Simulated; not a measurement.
## Simulated STM of Pd(531)

Wanted: filled- and empty-state images of Pd(531).

Method: plane-wave DFT, PBEsol, built-in PAW, in the first sound run; inputs show where later runs differ.

### Step 1. The starting structure

The cell holds 11 atoms: 11 Pd. Its edges and angles: a = 4.764 Å, b = 4.764 Å, c = 23.575 Å, α = 90.0°, β = 90.0°, γ = 99.6°. Vacuum lies along c.

### Step 2. Relaxing the slab

The structure is relaxed first, because levels and dipoles at a surface follow the positions of the outer atoms.

input.yaml

```yaml
crystal:
  lattice:
    - [4.76425755, 0.0, 0.0]
    - [-0.79404292, 4.6976213, 0.0]
    - [0.0, 0.0, 23.5753001018]
  atoms:
    - { symbol: Pd, position: [0.77142857, 0.62857143, 0.360546842] }
    - { symbol: Pd, position: [0.02857143, 0.17142857, 0.3884374736] }
    - { symbol: Pd, position: [0.28571429, 0.71428571, 0.4163281052] }
    - { symbol: Pd, position: [0.54285714, 0.25714286, 0.4442187368] }
    - { symbol: Pd, position: [0.8, 0.8, 0.4721093684] }
    - { symbol: Pd, position: [0.05714286, 0.34285714, 0.5] }
    - { symbol: Pd, position: [0.31428571, 0.88571429, 0.5278906316] }
    - { symbol: Pd, position: [0.57142857, 0.42857143, 0.5557812632] }
    - { symbol: Pd, position: [0.82857143, 0.97142857, 0.5836718948] }
    - { symbol: Pd, position: [0.08571429, 0.51428571, 0.6115625264] }
    - { symbol: Pd, position: [0.34285714, 0.05714286, 0.639453158] }
kpoints:
  mp_grid: { grid: [6, 6, 1] }
hamiltonian:
  xc: pbesol
scf:
  occupations: { method: fermi_dirac, width: 0.1 }
  convergence: { dr2_threshold: 1.0e-08 }
efield:
  axis: 3
  dipole_correction: true
  ramp_position: 0.97
  ramp_width: 0.06
relax:
  f_tol: 0.015
  max_steps: 90
  constraints: [{ sites: [0, 1, 2] }]
output:
  write_potential: true
  write_density: true
  volumetric_format: npy
```

Command:

```sh
dft run input.yaml --threads 4 --pin off --max-ram 6144MiB --backend cpu --events-out ev --progress --plain --runs-dir out
```

Numbers of over 12 decimals in the logs are rounded to 6 here.

Output:

```text
Engine: dft, aarch64-unknown-linux-gnu
Pseudopotentials: kind: paw
Pseudopotential: Pd, paw, valence charge 18, recommended cutoff 420 eV (normal), Pd.paw
Functional definition: PBEsol
  exchange = pbesol_x
  correlation = pbesol_c
Crystal: 11 atoms, lattice volume = 527.631 Å³
Basis set: ecut = 420 eV, 10261 PW (Γ), exchange–correlation on 64×64×320 points (8 copies of the dense FFT grid, shifted against one another)
Bands: 119, of which v1, the nominal top of the filled ones, is band 99 counted from 1 (98 counted from 0)
Symmetry: 1 space group operations
k-points: 20 of 36 (time reversal used)
Non-local potential: Pd, projectors of the file, l = 0: 2, l = 1: 2, l = 2: 2, l = 3: 1
PAW form: soft (Blöchl's): semilocal exchange-correlation on the pseudo side does not see the compensation charge
PAW frozen core: Pd, regenerated for the run's functional, and the local potential with it (the file was generated under x = pbe(κ = 0.804, μ = 0.219515), c = pbe(β = 0.066725))
PAW one-centre angular grid: Pd, 590 points (default); XC on 64 Gauss nodes
Initial density: superposition of atomic densities (neutral atoms: chi_scale 0, normalization atom), corrected by the library's trained network
Initial wavefunctions: pseudopotential atomic-orbital guess
Functional: x = pbesol(κ = 0.804, μ = 0.123457), c = pbesol(β = 0.046)
SCF iter   1: F=—  HF=-75967.626143 eV  |F-HF|=—  |Δ(HF+E_count)|=         —  Δρ=9.23e-3  dr2=1.25e0  ethr=1.77e-3  p=-0.000 e·Å  D=-1.91e-10 V/Å  ΔV_dip=0.00 eV  dr2_dipole=6.05e-10  V_vac-E_F(+/−)=4.57/4.57 eV  ⟨swp⟩=7.3  Hψ=9936  notcnv=0  defer=90
efield: sawtooth ramp at fractional position 0.9700 (set: `efield.ramp_position`, or a place that a band, a saddle search or an elastic batch's reference lends), width 0.0600; the density the first Hamiltonian is built on has a dipole p = -0.000 e·Å; the dipole correction subtracts the counter field D = -1.91e-10 V/Å, which shifts the + side's vacuum level by +0.00 eV against the − side's; the planar-averaged density in the ramp window peaks in size at 1.7e-6 e/Å³
preconditioner: auto → LDOS  [metal: Δε(μ)=0.004 eV  Ē_g=6.334 eV  σ=0.100 eV  W_gap=0.01  n_scr=116 (ndim 8)  ℏωp=17.0 eV  f_vac=0.627  D(μ)=22.57/eV (n_scr^D=180)  β→1.0]
SCF iter   2: F=—  HF=-75967.617379 eV  |F-HF|=—  |Δ(HF+E_count)|=   8.76e-3  Δρ=8.30e-3  dr2=3.78e-1  ethr=6.34e-4  p=-0.000 e·Å  D=-3.33e-5 V/Å  ΔV_dip=0.00 eV  dr2_dipole=7.28e-7  V_vac-E_F(+/−)=4.79/4.78 eV  ⟨swp⟩=2.5  Hψ=4088  notcnv=0  defer=140
SCF iter   3: F=—  HF=-75967.550303 eV  |F-HF|=—  |Δ(HF+E_count)|=   6.71e-2  Δρ=2.66e-3  dr2=1.13e-1  ethr=1.91e-4  p=0.000 e·Å  D=1.11e-6 V/Å  ΔV_dip=-0.00 eV  dr2_dipole=1.64e-7  V_vac-E_F(+/−)=4.75/4.75 eV  ⟨swp⟩=2.0  Hψ=3576  notcnv=0  defer=140
SCF iter   4: F=—  HF=-75967.549697 eV  |F-HF|=—  |Δ(HF+E_count)|=   6.06e-4  Δρ=1.13e-3  dr2=3.86e-2  ethr=5.70e-5  p=-0.000 e·Å  D=-2.29e-6 V/Å  ΔV_dip=0.00 eV  dr2_dipole=2.50e-9  V_vac-E_F(+/−)=4.76/4.76 eV  ⟨swp⟩=1.8  Hψ=2611  notcnv=0  defer=140
SCF iter   5: F=—  HF=-75967.547409 eV  |F-HF|=—  |Δ(HF+E_count)|=   2.29e-3  Δρ=5.30e-4  dr2=2.53e-3  ethr=1.95e-5  p=-0.000 e·Å  D=-3.57e-6 V/Å  ΔV_dip=0.00 eV  dr2_dipole=2.06e-8  V_vac-E_F(+/−)=4.79/4.79 eV  ⟨swp⟩=1.9  Hψ=2566  notcnv=0  defer=140
SCF iter   6: F=—  HF=-75967.547533 eV  |F-HF|=—  |Δ(HF+E_count)|=   1.24e-4  Δρ=1.69e-4  dr2=3.13e-4  ethr=1.28e-6  p=0.000 e·Å  D=1.74e-6 V/Å  ΔV_dip=-0.00 eV  dr2_dipole=2.69e-11  V_vac-E_F(+/−)=4.79/4.79 eV  ⟨swp⟩=2.0  Hψ=3479  notcnv=0  defer=140
SCF iter   7: F=—  HF=-75967.547572 eV  |F-HF|=—  |Δ(HF+E_count)|=   3.88e-5  Δρ=9.73e-5  dr2=9.06e-5  ethr=1.58e-7  p=-0.000 e·Å  D=-1.67e-6 V/Å  ΔV_dip=0.00 eV  dr2_dipole=4.73e-10  V_vac-E_F(+/−)=4.79/4.79 eV  ⟨swp⟩=1.6  Hψ=2447  notcnv=0  defer=140
SCF iter   8: F=—  HF=-75967.547589 eV  |F-HF|=—  |Δ(HF+E_count)|=   1.74e-5  Δρ=4.82e-5  dr2=2.40e-5  ethr=4.58e-8  p=0.000 e·Å  D=1.19e-7 V/Å  ΔV_dip=-0.00 eV  dr2_dipole=1.79e-9  V_vac-E_F(+/−)=4.79/4.79 eV  ⟨swp⟩=1.1  Hψ=2327  notcnv=0  defer=140
SCF iter   9: F=—  HF=-75967.547584 eV  |F-HF|=—  |Δ(HF+E_count)|=   5.40e-6  Δρ=1.37e-5  dr2=1.44e-6  ethr=1.21e-8  p=0.000 e·Å  D=1.14e-9 V/Å  ΔV_dip=-0.00 eV  dr2_dipole=1.96e-10  V_vac-E_F(+/−)=4.79/4.79 eV  ⟨swp⟩=2.0  Hψ=3066  notcnv=0  defer=140
SCF iter  10: F=—  HF=-75967.547913 eV  |F-HF|=—  |Δ(HF+E_count)|=   3.29e-4  Δρ=4.78e-6  dr2=1.74e-7  ethr=7.28e-10  p=0.000 e·Å  D=1.47e-7 V/Å  ΔV_dip=-0.00 eV  dr2_dipole=5.82e-12  V_vac-E_F(+/−)=4.79/4.79 eV  ⟨swp⟩=2.0  Hψ=3507  notcnv=0  defer=140
SCF iter  11: F=—  HF=-75967.547913 eV  |F-HF|=—  |Δ(HF+E_count)|=   1.66e-7  Δρ=2.63e-6  dr2=6.16e-8  ethr=8.77e-11  p=-0.000 e·Å  D=-8.60e-8 V/Å  ΔV_dip=0.00 eV  dr2_dipole=5.39e-11  V_vac-E_F(+/−)=4.79/4.79 eV  ⟨swp⟩=2.9  Hψ=4342  notcnv=0  defer=140
SCF iter  12: F=—  HF=-75967.547913 eV  |F-HF|=—  |Δ(HF+E_count)|=   1.90e-8  Δρ=1.42e-6  dr2=2.15e-8  ethr=3.11e-11  p=0.000 e·Å  D=6.25e-8 V/Å  ΔV_dip=-0.00 eV  dr2_dipole=2.70e-13  V_vac-E_F(+/−)=4.79/4.79 eV  ⟨swp⟩=2.4  Hψ=3472  notcnv=0  defer=140
SCF iter  13: F=-75967.547913 eV  HF=-75967.547913 eV  |F-HF|=1.02e-8  |Δ(HF+E_count)|=   2.34e-8  Δρ=6.89e-7  dr2=4.49e-9  ethr=5.05e-12  p=-0.000 e·Å  D=-4.29e-9 V/Å  ΔV_dip=0.00 eV  dr2_dipole=3.67e-15  V_vac-E_F(+/−)=4.79/4.79 eV  ⟨swp⟩=8.5  Hψ=14175  notcnv=0
SCF 1 converged in 13 iterations: F = -75967.547913 eV  dr2 = 4.49e-9
  greatest PAW one-centre occupation: 0.999 electrons in one spin orbital (limit 2), on the Pd atom at site 0 (counted from 0), in its partial waves of l = 0
relax step   1: F+E_penalty+E_count = -75967.54791288 eV  Δ(F+E_penalty+E_count) = +0.000e0 eV  max|allowed force component| = 8.934e-1 eV/Å  Δτ_max = 0.0000 Å  (13 SCF iters, accepted)
Initial density: handed on by an earlier stage of this run
Initial wavefunctions: those handed on with the density
iter 1 solved again at ethr=1.98e-3 eV; its pass at ethr=3.10e-3 eV (dr2=3.91e0 eV) is discarded
SCF iter   1: F=—  HF=-75967.819221 eV  |F-HF|=—  |Δ(HF+E_count)|=         —  Δρ=1.43e-2  dr2=3.61e0  ethr=1.98e-3  p=0.000 e·Å  D=6.23e-7 V/Å  ΔV_dip=-0.00 eV  dr2_dipole=7.29e-1  V_vac-E_F(+/−)=4.73/4.73 eV  ⟨swp⟩=1.0  Hψ=8183  notcnv=0  defer=129
[...]
SCF iter  12: F=-75967.684905 eV  HF=-75967.684905 eV  |F-HF|=2.96e-8  |Δ(HF+E_count)|=   2.42e-8  Δρ=5.59e-7  dr2=2.74e-9  ethr=5.05e-12  p=-0.010 e·Å  D=-3.41e-3 V/Å  ΔV_dip=0.08 eV  dr2_dipole=1.99e-11  V_vac-E_F(+/−)=4.84/4.76 eV  ⟨swp⟩=8.5  Hψ=14297  notcnv=0
SCF 3 converged in 12 iterations: F = -75967.684905 eV  dr2 = 2.74e-9
relax step   3: F+E_penalty+E_count = -75967.68490458 eV  Δ(F+E_penalty+E_count) = -1.510e-2 eV  max|allowed force component| = 4.057e-2 eV/Å  Δτ_max = 0.0609 Å  (12 SCF iters, accepted)
[...]
relax step   4: F+E_penalty+E_count = -75967.68517965 eV  Δ(F+E_penalty+E_count) = -2.751e-4 eV  max|allowed force component| = 1.679e-2 eV/Å  Δτ_max = 0.0464 Å  (11 SCF iters, accepted)
SCF iter   1: F=—  HF=-75967.687938 eV  |F-HF|=—  |Δ(HF+E_count)|=         —  Δρ=1.47e-3  dr2=6.63e-3  ethr=3.63e-5  p=-0.010 e·Å  D=-3.38e-3 V/Å  ΔV_dip=0.08 eV  dr2_dipole=4.72e-5  V_vac-E_F(+/−)=4.84/4.76 eV  ⟨swp⟩=3.0  Hψ=4942  notcnv=0  defer=145
efield: sawtooth ramp at fractional position 0.9700 (set: `efield.ramp_position`, or a place that a band, a saddle search or an elastic batch's reference lends), width 0.0600; the density the first Hamiltonian is built on has a dipole p = -0.010 e·Å; the dipole correction subtracts the counter field D = -3.38e-3 V/Å, which shifts the + side's vacuum level by +0.08 eV against the − side's; the planar-averaged density in the ramp window peaks in size at 2.5e-6 e/Å³
preconditioner: auto → LDOS  [metal: Δε(μ)=0.015 eV  Ē_g=6.580 eV  σ=0.100 eV  W_gap=0.04  n_scr=116 (ndim 8)  ℏωp=17.0 eV  f_vac=0.633  D(μ)=22.24/eV (n_scr^D=176)  β→1.0]
SCF iter   2: F=—  HF=-75967.686322 eV  |F-HF|=—  |Δ(HF+E_count)|=   1.62e-3  Δρ=6.59e-4  dr2=2.42e-3  ethr=3.35e-6  p=-0.010 e·Å  D=-3.38e-3 V/Å  ΔV_dip=0.08 eV  dr2_dipole=1.36e-6  V_vac-E_F(+/−)=4.84/4.76 eV  ⟨swp⟩=3.0  Hψ=5221  notcnv=0  defer=142
SCF iter   3: F=—  HF=-75967.685478 eV  |F-HF|=—  |Δ(HF+E_count)|=   8.44e-4  Δρ=1.51e-4  dr2=1.43e-4  ethr=1.22e-6  p=-0.010 e·Å  D=-3.30e-3 V/Å  ΔV_dip=0.08 eV  dr2_dipole=1.86e-6  V_vac-E_F(+/−)=4.84/4.76 eV  ⟨swp⟩=2.1  Hψ=3749  notcnv=0  defer=142
SCF iter   4: F=—  HF=-75967.685443 eV  |F-HF|=—  |Δ(HF+E_count)|=   3.53e-5  Δρ=4.68e-5  dr2=1.59e-5  ethr=7.20e-8  p=-0.010 e·Å  D=-3.37e-3 V/Å  ΔV_dip=0.08 eV  dr2_dipole=1.57e-8  V_vac-E_F(+/−)=4.84/4.76 eV  ⟨swp⟩=3.0  Hψ=4648  notcnv=0  defer=142
SCF iter   5: F=—  HF=-75967.685757 eV  |F-HF|=—  |Δ(HF+E_count)|=   3.14e-4  Δρ=1.29e-5  dr2=1.12e-6  ethr=8.04e-9  p=-0.010 e·Å  D=-3.36e-3 V/Å  ΔV_dip=0.08 eV  dr2_dipole=7.90e-9  V_vac-E_F(+/−)=4.84/4.76 eV  ⟨swp⟩=2.7  Hψ=3935  notcnv=0  defer=142
SCF iter   6: F=—  HF=-75967.685758 eV  |F-HF|=—  |Δ(HF+E_count)|=   5.99e-7  Δρ=6.43e-6  dr2=3.90e-7  ethr=5.67e-10  p=-0.010 e·Å  D=-3.37e-3 V/Å  ΔV_dip=0.08 eV  dr2_dipole=5.01e-9  V_vac-E_F(+/−)=4.84/4.76 eV  ⟨swp⟩=2.1  Hψ=3372  notcnv=0  defer=142
SCF iter   7: F=—  HF=-75967.685758 eV  |F-HF|=—  |Δ(HF+E_count)|=   1.67e-7  Δρ=3.33e-6  dr2=1.22e-7  ethr=1.97e-10  p=-0.010 e·Å  D=-3.37e-3 V/Å  ΔV_dip=0.08 eV  dr2_dipole=2.91e-10  V_vac-E_F(+/−)=4.84/4.76 eV  ⟨swp⟩=2.2  Hψ=3326  notcnv=0  defer=142
SCF iter   8: F=—  HF=-75967.685758 eV  |F-HF|=—  |Δ(HF+E_count)|=   1.11e-7  Δρ=1.33e-6  dr2=1.51e-8  ethr=6.16e-11  p=-0.010 e·Å  D=-3.37e-3 V/Å  ΔV_dip=0.08 eV  dr2_dipole=5.27e-11  V_vac-E_F(+/−)=4.84/4.76 eV  ⟨swp⟩=2.2  Hψ=3320  notcnv=0  defer=142
SCF iter   9: F=-75967.685758 eV  HF=-75967.685758 eV  |F-HF|=9.14e-9  |Δ(HF+E_count)|=   2.17e-8  Δρ=5.25e-7  dr2=2.27e-9  ethr=5.05e-12  p=-0.010 e·Å  D=-3.37e-3 V/Å  ΔV_dip=0.08 eV  dr2_dipole=4.06e-11  V_vac-E_F(+/−)=4.84/4.76 eV  ⟨swp⟩=8.7  Hψ=14218  notcnv=0
SCF 5 converged in 9 iterations: F = -75967.685758 eV  dr2 = 2.27e-9
relax step   5: F+E_penalty+E_count = -75967.68575811 eV  Δ(F+E_penalty+E_count) = -5.785e-4 eV  max|allowed force component| = 6.205e-3 eV/Å  Δτ_max = 0.0208 Å  (9 SCF iters, accepted)
NSCF: frozen V_eff on 20 k-points
the band table was solved once a step of the walk had ended and its energy, with any forces and stress, was formed, with the checks that follow a solve (12990 applications of the Hamiltonian). They found nothing against the state; the energy, forces and stress were not computed again (output.eigenvalues in the input reference)
SCF converged after 9 iterations
Free energy (F): -75967.685758 eV
Harris-Foulkes:  -75967.685758 eV  (|F-HF|=9.14e-9)
Internal energy: -75966.971128 eV  (E = F + TS)
E sigma→0 (E₀):  -75967.328443 eV
Entropy (-TS):   -0.714631 eV (-64.966 meV/atom)
Fermi energy:    2.716650 eV
Dipole field:    D = -0.003377 V/Å  (p = -0.009846 e·Å, saw-weighted, corrected)
Work function:   Φ+ = 4.8410 eV   Φ− = 4.7614 eV
Levels:          The Fermi level and band energies are counted from a zero that moves with the ramp; work functions are not
--- Per-component energies (eV) ---
  E_band       = -4841.486997
  E_kinetic    = 5646.120999
  E_local      = -323468.125952  (includes V_loc(G=0)·N_el)
  E_nonlocal   = 2418.228373
  E_hartree    = 158252.427083
  E_xc         = -1835.290837
  E_vxc        = -2310.333228  (∫ρ·V_xc dr)
  E_paw        = -40537.353714  (= ΣΔE_a)
  E_vpaw       = -3632.189359  (= ΣTr[D̂ρ^β])
  E_aug_tail   = 0.002417  (compensation charges beyond the density's cutoff)
  E_efield     = 0.000017  (sawtooth field / dipole correction)
  E_vefield    = -0.042674  (∫n·V_field dr)
  E_ewald      = 123553.692722
  E_core_change = 3.327765  (= ΣΔE_core)
  E_smearing   = -0.714631  (= −TS)
  E_closure    = -0.000000  (closes the sum)
  Σ components = -75967.685758   (vs F -75967.685758, Δ=0.00e0)
--- Forces (eV/Å), atoms counted from 1 ---
  atom   1  Pd     0.11137090     0.14114055     0.62635804
  atom   2  Pd    -0.06994799    -0.05450270     0.00064147
  atom   3  Pd    -0.04684493    -0.08600579    -0.62375964
  atom   4  Pd     0.00074850    -0.00139332     0.00284060
  atom   5  Pd     0.00231281    -0.00272231     0.00139634
  atom   6  Pd     0.00045680     0.00058263    -0.00034453
  atom   7  Pd     0.00103948     0.00460271    -0.00125342
  atom   8  Pd    -0.00010681     0.00245459    -0.00289856
  atom   9  Pd     0.00169078     0.00307609    -0.00327526
  atom  10  Pd     0.00137680    -0.00103040    -0.00027769
  atom  11  Pd    -0.00209896    -0.00620453     0.00057319
  max |Σ_I F_I| component: 2.62e-6 eV/Å
--- Band table (eV; the first three rows and the last of 20) ---
  k-point 0: bands = [... 95 lower, 2.3912, 2.5264, 2.5652, 2.6142, 2.7027, 2.7279, 2.8620, 4.5950, ... 16 higher]
  k-point 1: bands = [... 95 lower, 2.4234, 2.4932, 2.6090, 2.6556, 2.6976, 2.8192, 2.9847, 3.7845, ... 16 higher]
  k-point 2: bands = [... 95 lower, 2.4496, 2.5429, 2.5804, 2.6162, 2.6897, 2.7673, 2.8361, 3.5671, ... 16 higher]
  k-point 19: bands = [... 95 lower, 2.5833, 2.6588, 2.6960, 2.7133, 2.8325, 3.0353, 3.4182, 3.6587, ... 16 higher]
--- Relaxed structure (5 steps of the walk, 5 accepted, 0 SCFs on fresh bases) ---
  F+E_penalty+E_count = -75967.68575811 eV   max|allowed force component| = 6.205e-3 eV/Å
  atoms:
    - { symbol: Pd, position: [0.77142857, 0.62857143, 0.360546842] }
    - { symbol: Pd, position: [0.028571, 0.17142857, 0.388437] }
    - { symbol: Pd, position: [0.28571429, 0.71428571, 0.416328] }
    - { symbol: Pd, position: [0.540908, 0.252826, 0.439668] }
    - { symbol: Pd, position: [0.794374, 0.795351, 0.470202] }
    - { symbol: Pd, position: [0.050277, 0.339428, 0.497817] }
    - { symbol: Pd, position: [0.310074, 0.890349, 0.524076] }
    - { symbol: Pd, position: [0.565683, 0.437080, 0.554289] }
    - { symbol: Pd, position: [0.814928, 0.971669, 0.582552] }
    - { symbol: Pd, position: [0.077041, 0.515598, 0.606226] }
    - { symbol: Pd, position: [0.326588, 0.054561, 0.630055] }
```

It took 2.8 min on 4 threads of Arm Neoverse V2, shared host; peak memory 1.8 GiB; 11 min of CPU time.

Step by step:

| step | energy less that of the first step (eV) | largest force component (eV/Å) |
| --- | --- | --- |
| 1 | 0.0000 | 0.8934 |
| 2 | -0.1219 | 0.3637 |
| 3 | -0.1370 | 0.0406 |
| 4 | -0.1373 | 0.0168 |
| 5 | -0.1378 | 0.0062 |

The atoms that moved most (Å):

| atom | dx | dy | dz | length |
| --- | --- | --- | --- | --- |
| Pd11 | -0.075 | -0.012 | -0.222 | 0.234 |
| Pd10 | -0.042 | 0.006 | -0.126 | 0.133 |
| Pd4 | -0.006 | -0.020 | -0.107 | 0.109 |
| Pd7 | -0.024 | 0.022 | -0.090 | 0.096 |
| Pd9 | -0.065 | 0.001 | -0.026 | 0.070 |
| Pd8 | -0.034 | 0.040 | -0.035 | 0.063 |
| Pd6 | -0.030 | -0.016 | -0.051 | 0.062 |
| Pd5 | -0.023 | -0.022 | -0.045 | 0.055 |

Numbers from this step:

- energy at zero smearing: -75967.3284 eV
- work function, upper face: 4.841 eV
- work function, lower face: 4.761 eV
- dipole along the normal: -0.009846 e·Å
- step between the vacuum levels: 0.07961 eV

The relaxation took 5 steps and lowered the energy by 0.14 eV; the largest force on the free atoms ends at 0.0062 eV/Å.

The work function of the upper face is 4.84 eV.

[end of part 1 of 3]

[Logs are printed without paths, hosts, clocks, repeated set-up lines and the standing remarks that a program may print on its own settings, such as how far it seeks lower states.]

[Hosts, paths, dates, database ids (printed as entryN), source tags and the programs' standing remarks are cut or masked in the printed files.]
